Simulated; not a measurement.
## From PBE to G0W0: WSSe/WSSe (bilayer of trigonal-prismatic sheets)

How far does one-shot GW move the PBE gap of WSSe/WSSe (bilayer of trigonal-prismatic sheets)?

Program: an electronic-structure code. Level of theory: PBE, then G0W0 on it, plane waves, PAW. Results are calculated unless marked as measured.

Report form: the programs' logs are mostly left out.

## (1) The structure

The cell holds 6 atoms: 2 W, 2 S and 2 Se. Its edges and angles: a = 3.252 Å, b = 3.252 Å, c = 46.200 Å, α = 90.0°, β = 90.0°, γ = 120.0°. Regions: layer 1 (WSSe), 3 atoms (1 W, 1 S and 1 Se); layer 2 (WSSe), 3 atoms (1 W, 1 S and 1 Se). Vacuum lies along c.

The start is a generated structure, not a measured one. At the settings of the band run the largest force is still 0.13 eV/Å. Spin-orbit coupling is left out unless a step names it. The Coulomb interaction is cut off across the vacuum.

## (2) Relaxing the structure

The structure is relaxed first.

This step: DFT, PBE-D3(BJ), plane waves, PAW; PAW set soft_1.

input.yaml

```yaml
crystal:
  lattice:
    - [3.2525, 0.0, 0.0]
    - [-1.62625, 2.8167476258, 0.0]
    - [0.0, 0.0, 46.2]
  atoms:
    - { symbol: W, position: [0.3333333333, 0.6666666667, 0.4324675325] }
    - { symbol: S, position: [0.6666666667, 0.3333333333, 0.4675324675] }
    - { symbol: Se, position: [0.6666666667, 0.3333333333, 0.3974025974] }
    - { symbol: W, position: [0.0, 0.0, 0.5675324675] }
    - { symbol: S, position: [0.3333333333, 0.6666666667, 0.5324675325] }
    - { symbol: Se, position: [0.3333333333, 0.6666666667, 0.6025974026] }
  periodic: [true, true, false]
kpoints:
  mp_grid: { grid: [9, 9, 1] }
hamiltonian:
  xc: pbe
  dispersion: d3bj
  pseudopotentials: { kind: paw, paw: { folder: soft_1 } }
scf:
  occupations: { method: fermi_dirac, width: 0.02 }
relax:
  f_tol: 0.01
  max_steps: 100
  cell: {}
```

Command:

```sh
dft run input.yaml --threads 4 --pin off --max-ram 17510MiB --backend cpu --events-out ev --progress --plain --runs-dir out
```

Elapsed: 42 s, on 4 threads of Arm Neoverse V1, shared host; peak memory 0.84 GiB; 2.6 min of CPU time.

The steps of the relaxation:

| step | energy less that of the first step (eV) | largest force component (eV/Å) | volume (Å³) |
| --- | --- | --- | --- |
| 1 | 0.0000 | 2.6947 | 423.26 |
| 2 | -0.1611 | 1.4995 | 408.92 |
| 3 | -0.2580 | 0.1319 | 418.11 |
| 4 | -0.2617 | 0.0472 | 415.38 |
| 5 | -0.2618 | 0.0225 | 415.19 |
| 6 | -0.2620 | 0.0041 | 415.00 |
| 7* | -0.2614 | 0.0040 | 415.00 |

Relaxation steps marked * repeat the geometry before them on a plane-wave basis chosen anew for their cell, so energy and pressure can jump there.

The run keeps the 6 symmetry operations that it works with, so distortions that break them were not tested.

| cell as run | before | after | change |
| --- | --- | --- | --- |
| a (Å) | 3.252 | 3.221 | -1.0 % |
| b (Å) | 3.252 | 3.221 | -1.0 % |

The atoms that moved most (Å, along periodic axes as changes of fractional coordinates times the final cell, across vacuum about the mean position):

| atom | dx | dy | dz | length |
| --- | --- | --- | --- | --- |
| W4 | 0.000 | 0.000 | -0.144 | 0.144 |
| W1 | 0.000 | 0.000 | 0.143 | 0.143 |
| S2 | 0.000 | 0.000 | 0.063 | 0.063 |
| S5 | 0.000 | 0.000 | -0.062 | 0.062 |
| Se3 | 0.000 | 0.000 | 0.046 | 0.046 |
| Se6 | 0.000 | 0.000 | -0.045 | 0.045 |

The relaxed structure:

```xyz
6
Lattice="3.2206 0.0000 0.0000 -1.6103 2.7891 0.0000 0.0000 0.0000 46.2000" Properties=species:S:1:pos:R:3
W     0.0000    1.8594   20.1232
S     1.6103    0.9297   21.6629
Se    1.6103    0.9297   18.4055
W     0.0000    0.0000   26.0762
S     0.0000    1.8594   24.5376
Se    0.0000    1.8594   27.7946
```

## (3) Bands along the symmetry lines

Levels along a band path and on the mesh show where this functional puts the band edges.

This step: DFT, PBE, plane waves, PAW; PAW set soft_1.

The cell differs from the one that the last finished run ended in (c 46.200 → 42.000 Å).

input.yaml

```yaml
crystal:
  lattice:
    - [3.2206150645, 0.0, 0.0]
    - [-1.6103075322, 2.7891344616, 0.0]
    - [0.0, 0.0, 42.0]
  atoms:
    - { symbol: W, position: [0.3333333333, 0.6666666667, 0.4291221731] }
    - { symbol: S, position: [0.6666666667, 0.3333333333, 0.465782049] }
    - { symbol: Se, position: [0.6666666667, 0.3333333333, 0.3882257129] }
    - { symbol: W, position: [0.0, 0.0, 0.5708609256] }
    - { symbol: S, position: [0.3333333333, 0.6666666667, 0.534226794] }
    - { symbol: Se, position: [0.3333333333, 0.6666666667, 0.6117742871] }
  periodic: [true, true, false]
kpoints:
  mp_grid: { grid: [9, 9, 1] }
  band_path:
    path:
      - [0, 0, 0]
      - [0.5, 0, 0]
      - [0.3333333333333, 0.3333333333333, 0]
      - [0, 0, 0]
    npoints: 10
hamiltonian:
  xc: pbe
  pseudopotentials: { kind: paw, paw: { folder: soft_1 } }
scf:
  occupations: { method: fermi_dirac, width: 0.02 }
  n_extra_bands: 6
output:
  eigenvalues: true
  forces: true
  stress: true
  write_density: true
  write_potential: true
  elf: true
  volumetric_format: npy
```

Wall time 15 s (4 threads); peak memory 0.9 GiB.

Numbers from this step:

```yaml
filled_bands: 36
gap: 1.024 eV
valence_top_at: Γ
conduction_bottom_at: k = (0.167, 0.167, 0.000)
least_direct_gap: 1.718 eV
cell_height: 42 Å
thickness_between_outer_atoms: 9.389 Å
ionisation_potential_top_face: 4.443 eV
electron_affinity_top_face: 3.418 eV
```

Over mesh and path the gap is 1.024 eV, from k = Γ to k = (0.167, 0.167, 0.000). The least direct gap found is 1.718 eV, at k = (0.333, 0.333, 0.000). On the 9×9×1 mesh alone the same run gives 1.107 eV, so that mesh misses an edge of PBE: 1.107 − 1.024 = +0.083 eV. The program's warnings for this run: xc potential rough in thin density.

Electronic bands along the path, in eV, zero at the top of the highest nominally filled band:

| point | band 33 | band 34 | band 35 | band 36 | band 37 | band 38 | band 39 | band 40 |
| --- | --- | --- | --- | --- | --- | --- | --- | --- |
| Γ | -1.81 | -1.81 | -1.10 | 0.00 | 2.24 | 2.24 | 2.40 | 2.40 |
| halfway | -2.23 | -2.14 | -1.57 | -1.36 | 1.28 | 1.59 | 1.82 | 1.99 |
| M | -1.67 | -1.65 | -1.53 | -1.49 | 2.07 | 2.16 | 2.33 | 2.46 |
| halfway | -2.89 | -2.73 | -1.06 | -0.92 | 1.75 | 1.83 | 2.60 | 2.72 |
| K | -3.09 | -2.93 | -0.68 | -0.58 | 1.13 | 1.22 | 2.33 | 2.41 |
| halfway | -2.14 | -2.00 | -1.40 | -1.31 | 1.02 | 1.32 | 1.94 | 2.03 |
| Γ | -1.81 | -1.81 | -1.10 | 0.00 | 2.24 | 2.24 | 2.40 | 2.40 |

Valence density in the ca plane at fractional y = 0.667, with atoms of W and S and Se within 0.2 Å of it. It is the smooth field of the valence electrons, not physical close to the nuclei.

Ten steps, logarithmic in the rise over the least value, from '0' (0 e/Å³) to '9' (32 e/Å³), each cell a mean:
```
11111112110000001112211110000000000000000000
11111112110000001112211110000000000000000000
11222111110000112111111121100000000000000000
12454311100001223211112344210000000000000000
13566421000012322321112698410000000000000000
14566421000012322321112698420000000000000000
12455311000002233221112355210000000000000000
11222111100001122211111222100000000000000000
```
Columns run along c (16.0 Å, from fractional 0.40 to 0.78 of the cell), rows up along a (3.2 Å). Atoms in or near the plane, at fractional coordinates: W at (0.43, 0.33), S at (0.53, 0.33), Se at (0.61, 0.33).

ELF in the ca plane at fractional y = 0.667, with atoms of W and S and Se within 0.2 Å of it. It is the smooth field of the valence electrons, not physical close to the nuclei.

Ten even steps from '0' (0.00) to '9' (0.93), each cell a mean:
```
00000000001367777753335778751012332233223332
00000000001367777653335778751001222133123321
00000000000245666632223577630146775322256776
00000000000012344335663344200589788522477778
00000000000000122256456221001898226632465248
00000000000000012256356321002897116632464138
00000000000001234336664233101699678622477678
00000000000135666532332566520267886322357777
```
Columns run along c (16.0 Å, from fractional 0.26 to 0.64 of the cell), rows up along a (3.2 Å). Atoms in or near the plane, at fractional coordinates: W at (0.43, 0.33), S at (0.53, 0.33), Se at (0.61, 0.33).

## (4) The quasiparticle correction

G0W0 replaces the xc potential by a self-energy built once from the orbitals of the start. Levels are corrected in the window of bands that the input names, at points of the mesh.

This step: G0W0 on PBE, plane waves, PAW; PAW set soft_1.

input.yaml, the sections that differ from step 3:

```yaml
kpoints:
  mp_grid: { grid: [6, 6, 1] }
scf:
  occupations: { method: fixed }
  convergence: { dr2_threshold: 1.0e-10 }
gw:
  n_empty_bands: 556
  ecut_chi: 75.0
  qp_bands: [v2, c2]
  qp_kpoints: band_edges
  screening: { model: contour_deformation }
# crystal, hamiltonian: as in step 3
# output: removed
```

The job ended after 11 min (4 threads; peak memory 7 GiB).

Numbers from this step:

```yaml
bands_summed: 592
plane_waves_in_the_screening_matrix: 539
q_points_in_the_mesh: 36
g0w0_gap_over_the_corrected_points: 1.498 eV
k_of_the_valence_top: 0, 0, 0
k_of_the_conduction_bottom: 0.1667, 0.1667, 0
starting_gap_on_the_mesh: 1.026 eV
z_at_the_valence_top: 0.7432
z_at_the_conduction_bottom: 0.7504
least_direct_g0w0_gap_over_the_corrected_points: 2.340 eV
```

Over 5 of 7 irreducible mesh points the G0W0 gap is 1.498 eV, from k = Γ to k = (0.167, 0.167, 0.000). The PBE gap of this run on the mesh is 1.026 eV. The two states that bound the G0W0 gap lie that far apart at the start, so the correction of the gap is 1.498 − 1.026 = +0.472 eV. The start of this run differs from the step before in mesh (9×9×1 and 6×6×1).

Labels follow the order of the start: v1 is the top filled band, c1 the lowest empty one; levels that stay degenerate share a row, the window can cut a multiplet, doubted levels are not marked in this list, bands outside the window were not corrected, and the list may be a part of the corrected levels. Levels before and after the correction, in eV, zero at the valence-band top of each column:

|  | conduction bottom | valence top |
| --- | --- | --- |
| Kohn-Sham | 1.03 | 0.00 |
| G0W0 | 1.50 | 0.00 |

|  | level | occupation | energy (eV) |
| --- | --- | --- | --- |
| Kohn-Sham | Γ v2 | 2 | -1.096 |
| Kohn-Sham | Γ v1 | 2 | 0.000 |
| Kohn-Sham | Γ c1-c2 | 0 | 2.241 |
| Kohn-Sham | (0.167 0.167 0) v2 | 2 | -1.403 |
| Kohn-Sham | (0.167 0.167 0) v1 | 2 | -1.304 |
| Kohn-Sham | (0.167 0.167 0) c1 | 0 | 1.026 |
| Kohn-Sham | (0.167 0.167 0) c2 | 0 | 1.324 |
| G0W0 | Γ v2 | 2 | -1.193 |
| G0W0 | Γ v1 | 2 | 0.000 |
| G0W0 | Γ c1-c2 | 0 | 2.872 |
| G0W0 | (0.167 0.167 0) v2 | 2 | -1.483 |
| G0W0 | (0.167 0.167 0) v1 | 2 | -1.383 |
| G0W0 | (0.167 0.167 0) c1 | 0 | 1.498 |
| G0W0 | (0.167 0.167 0) c2 | 0 | 1.854 |

The parts of the quasiparticle energy for the two states that bound the G0W0 gap, in eV on the run's own scale (QP = start + Σx + Σc − Vxc, with Σc at the quasiparticle energy):

| edge | k | band | start | Σx | Σc | Vxc | Z | QP |
| --- | --- | --- | --- | --- | --- | --- | --- | --- |
| valence top | Γ | 36 | −4.398 | −19.153 | 0.746 | −18.335 | 0.743 | −4.470 |
| conduction bottom | (0.167, 0.167, 0.000) | 37 | −3.372 | −13.106 | −3.458 | −16.965 | 0.750 | −2.971 |

## (5) Spin-orbit coupling

This run has two-component orbitals with spin-orbit coupling.

This step: DFT, PBE with spin-orbit coupling, plane waves, PAW; PAW set soft_1.

input.yaml: that of step 4 with these lines changed.

```diff
@@ -14,14 +14,22 @@
 kpoints:
-  mp_grid: { grid: [6, 6, 1] }
+  mp_grid: { grid: [9, 9, 1] }
+  band_path:
+    path:
+      - [0.0, 0.0, 0.0]
+      - [0.5, 0.0, 0.0]
+      - [0.3333333333, 0.3333333333, 0.0]
+      - [0.1666666667, 0.1666666667, 0.0]
+    npoints: 1
 hamiltonian:
   xc: pbe
-  pseudopotentials: { kind: paw, paw: { folder: soft_1 } }
+  pseudopotentials: { kind: paw_fr, paw: { folder: soft_1 } }
 scf:
-  occupations: { method: fixed }
-  convergence: { dr2_threshold: 1.0e-10 }
-gw:
-  n_empty_bands: 556
-  ecut_chi: 75.0
-  qp_bands: [v2, c2]
-  qp_kpoints: band_edges
-  screening: { model: contour_deformation }
+  occupations: { method: fermi_dirac, width: 0.02 }
+  n_extra_bands: 12
+magnetization:
+  noncollinear: true
+  spin_orbit: true
+output:
+  eigenvalues: true
+  forces: true
+  stress: true
```

Wall time 66 s (4 threads); peak memory 2.6 GiB; 4.3 min of CPU time.

Numbers from this step:

```
gap                             : 0.9110 eV
valence top at                  : Γ
conduction bottom at            : k = (0.167, 0.167, 0.000)
least direct gap                : 1.447 eV
cell height                     : 42 Å
thickness between outer atoms   : 9.389 Å
ionisation potential (top face) : 4.419 eV
electron affinity (top face)    : 3.508 eV
```

Over mesh and listed points the gap is 0.911 eV, from k = Γ to k = (0.167, 0.167, 0.000). The least direct gap found is 1.447 eV, at k = (0.333, 0.333, 0.000). On the 9×9×1 mesh alone the same run gives 0.993 eV, so that mesh misses an edge of PBE+SOC: 0.993 − 0.911 = +0.082 eV. PBE+SOC against PBE: 0.911 − 1.024 = −0.113 eV, with the same mesh, set of files (read in its fully relativistic form for the spin-orbit run) and cutoff, and both edges at the same k points. The spin-orbit run sees mesh and listed points alone, so its gap is an upper bound: the coupling can move an edge off these points, the more so as this crystal has no centre of inversion, and the change over the zone, its sign included where it is small, is not known.

## (6) The runs together

Each gap is the least one over the points named; times are wall times on shared hosts, not benchmarks. A G0W0 time includes the run's own self-consistent start. Runs with listed points see these and the mesh alone, so an edge that moves elsewhere is missed. Rows marked * are further runs, not shown as steps, whose inputs differ from the G0W0 step on the same start in the columns given; solver thresholds can differ too.

| level | mesh | files, cutoff | bands summed, screening | points | gap (eV) | valence top | conduction bottom | least direct gap (eV) | time |
| --- | --- | --- | --- | --- | --- | --- | --- | --- | --- |
| PBE | 9×9×1 | soft_1 PAW, 420 eV | - | mesh and path | 1.024 | Γ | (0.167, 0.167, 0.000) | 1.718 | 15 s |
| PBE+SOC | 9×9×1 | soft_1 PAW, 420 eV | - | mesh and listed points | 0.911 | Γ | (0.167, 0.167, 0.000) | 1.447 | 66 s |
| G0W0@PBE* | 6×6×1 | soft_1 PAW, 420 eV | 260, 41 eV | 5 of 7 irreducible mesh points | 1.435 | Γ | (0.167, 0.167, 0.000) | 2.366 | 1.9 min |
| G0W0@PBE | 6×6×1 | soft_1 PAW, 420 eV | 592, 75 eV | 5 of 7 irreducible mesh points | 1.498 | Γ | (0.167, 0.167, 0.000) | 2.340 | 11 min |

## (7) Results

```yaml
pbe_gap_over_mesh_and_path: 1.024 eV, from k = Γ to k = (0.167, 0.167, 0.000)
g0w0_pbe_gap_over_5_of_7_irreducible_mesh_points: 1.498 eV, from k = Γ to k = (0.167, 0.167, 0.000)
pbe_soc_gap_over_mesh_and_listed_points: 0.911 eV
gw_settings: 6×6×1 mesh, 556 empty bands, screening to 75 eV, PAW set soft_1 files
known_limits: finite bands, screening cutoff and k mesh; no spin-orbit coupling in G0W0
```

What this shows: Over 5 of 7 irreducible mesh points the G0W0 gap is 1.498 eV, from k = Γ to k = (0.167, 0.167, 0.000). The PBE gap of this run on the mesh is 1.026 eV. The two states that bound the G0W0 gap lie that far apart at the start, so the correction of the gap is 1.498 − 1.026 = +0.472 eV. The valence state moves by −4.470 − (−4.398) = −0.072 eV and the conduction state by −2.971 − (−3.372) = +0.401 eV, on the run's own scale; with 260 bands the edge states move by +0.270 and +0.679 eV, so the split between the edges depends on the bands and cutoff. Both edges that PBE shows over mesh and path lie at k points where levels were corrected. Levels at other points were not corrected, so a lower G0W0 gap elsewhere in the zone is not ruled out. From 260 bands and 41 eV to 592 bands and 75 eV the gap moves by 1.498 − 1.435 = +0.063 eV; bands and screening cutoff rise together, so their parts are not told apart. Two runs can't test a law of convergence, so the limit is not known. PBE+SOC against PBE: 0.911 − 1.024 = −0.113 eV, with the same mesh, set of files (read in its fully relativistic form for the spin-orbit run) and cutoff, and both edges at the same k points. The spin-orbit run sees mesh and listed points alone, so its gap is an upper bound: the coupling can move an edge off these points, the more so as this crystal has no centre of inversion, and the change over the zone, its sign included where it is small, is not known. What spin-orbit coupling does to the G0W0 levels was not computed, so no sum with the G0W0 gap is formed. The G0W0 runs are scalar-relativistic. No pair of G0W0 runs that differ in the mesh alone is shown (6×6×1 is a supercell whose nearest images lie 19 Å apart), so the error from the mesh is not known here. G0W0 is shown with one set of atomic data (soft_1 PAW), so the error from the files is not known here.

[Paths, hosts, dates, memory and timing lines, banners, echoed tables and standing remarks are left out of the program output.]

[Logs are printed without paths, hosts, clocks, repeated set-up lines and the standing remarks that a program may print on its own settings, such as how far it seeks lower states.]

[Runs of the session that timed out or met a known fault of the program may be left out.]

[Cells called generated may have been cut or substituted from an entry of the Crystallography Open Database or the Materials Project.]

[Hosts, paths, dates, database ids (printed as entryN), source tags and the programs' standing remarks are cut or masked in the printed files.]
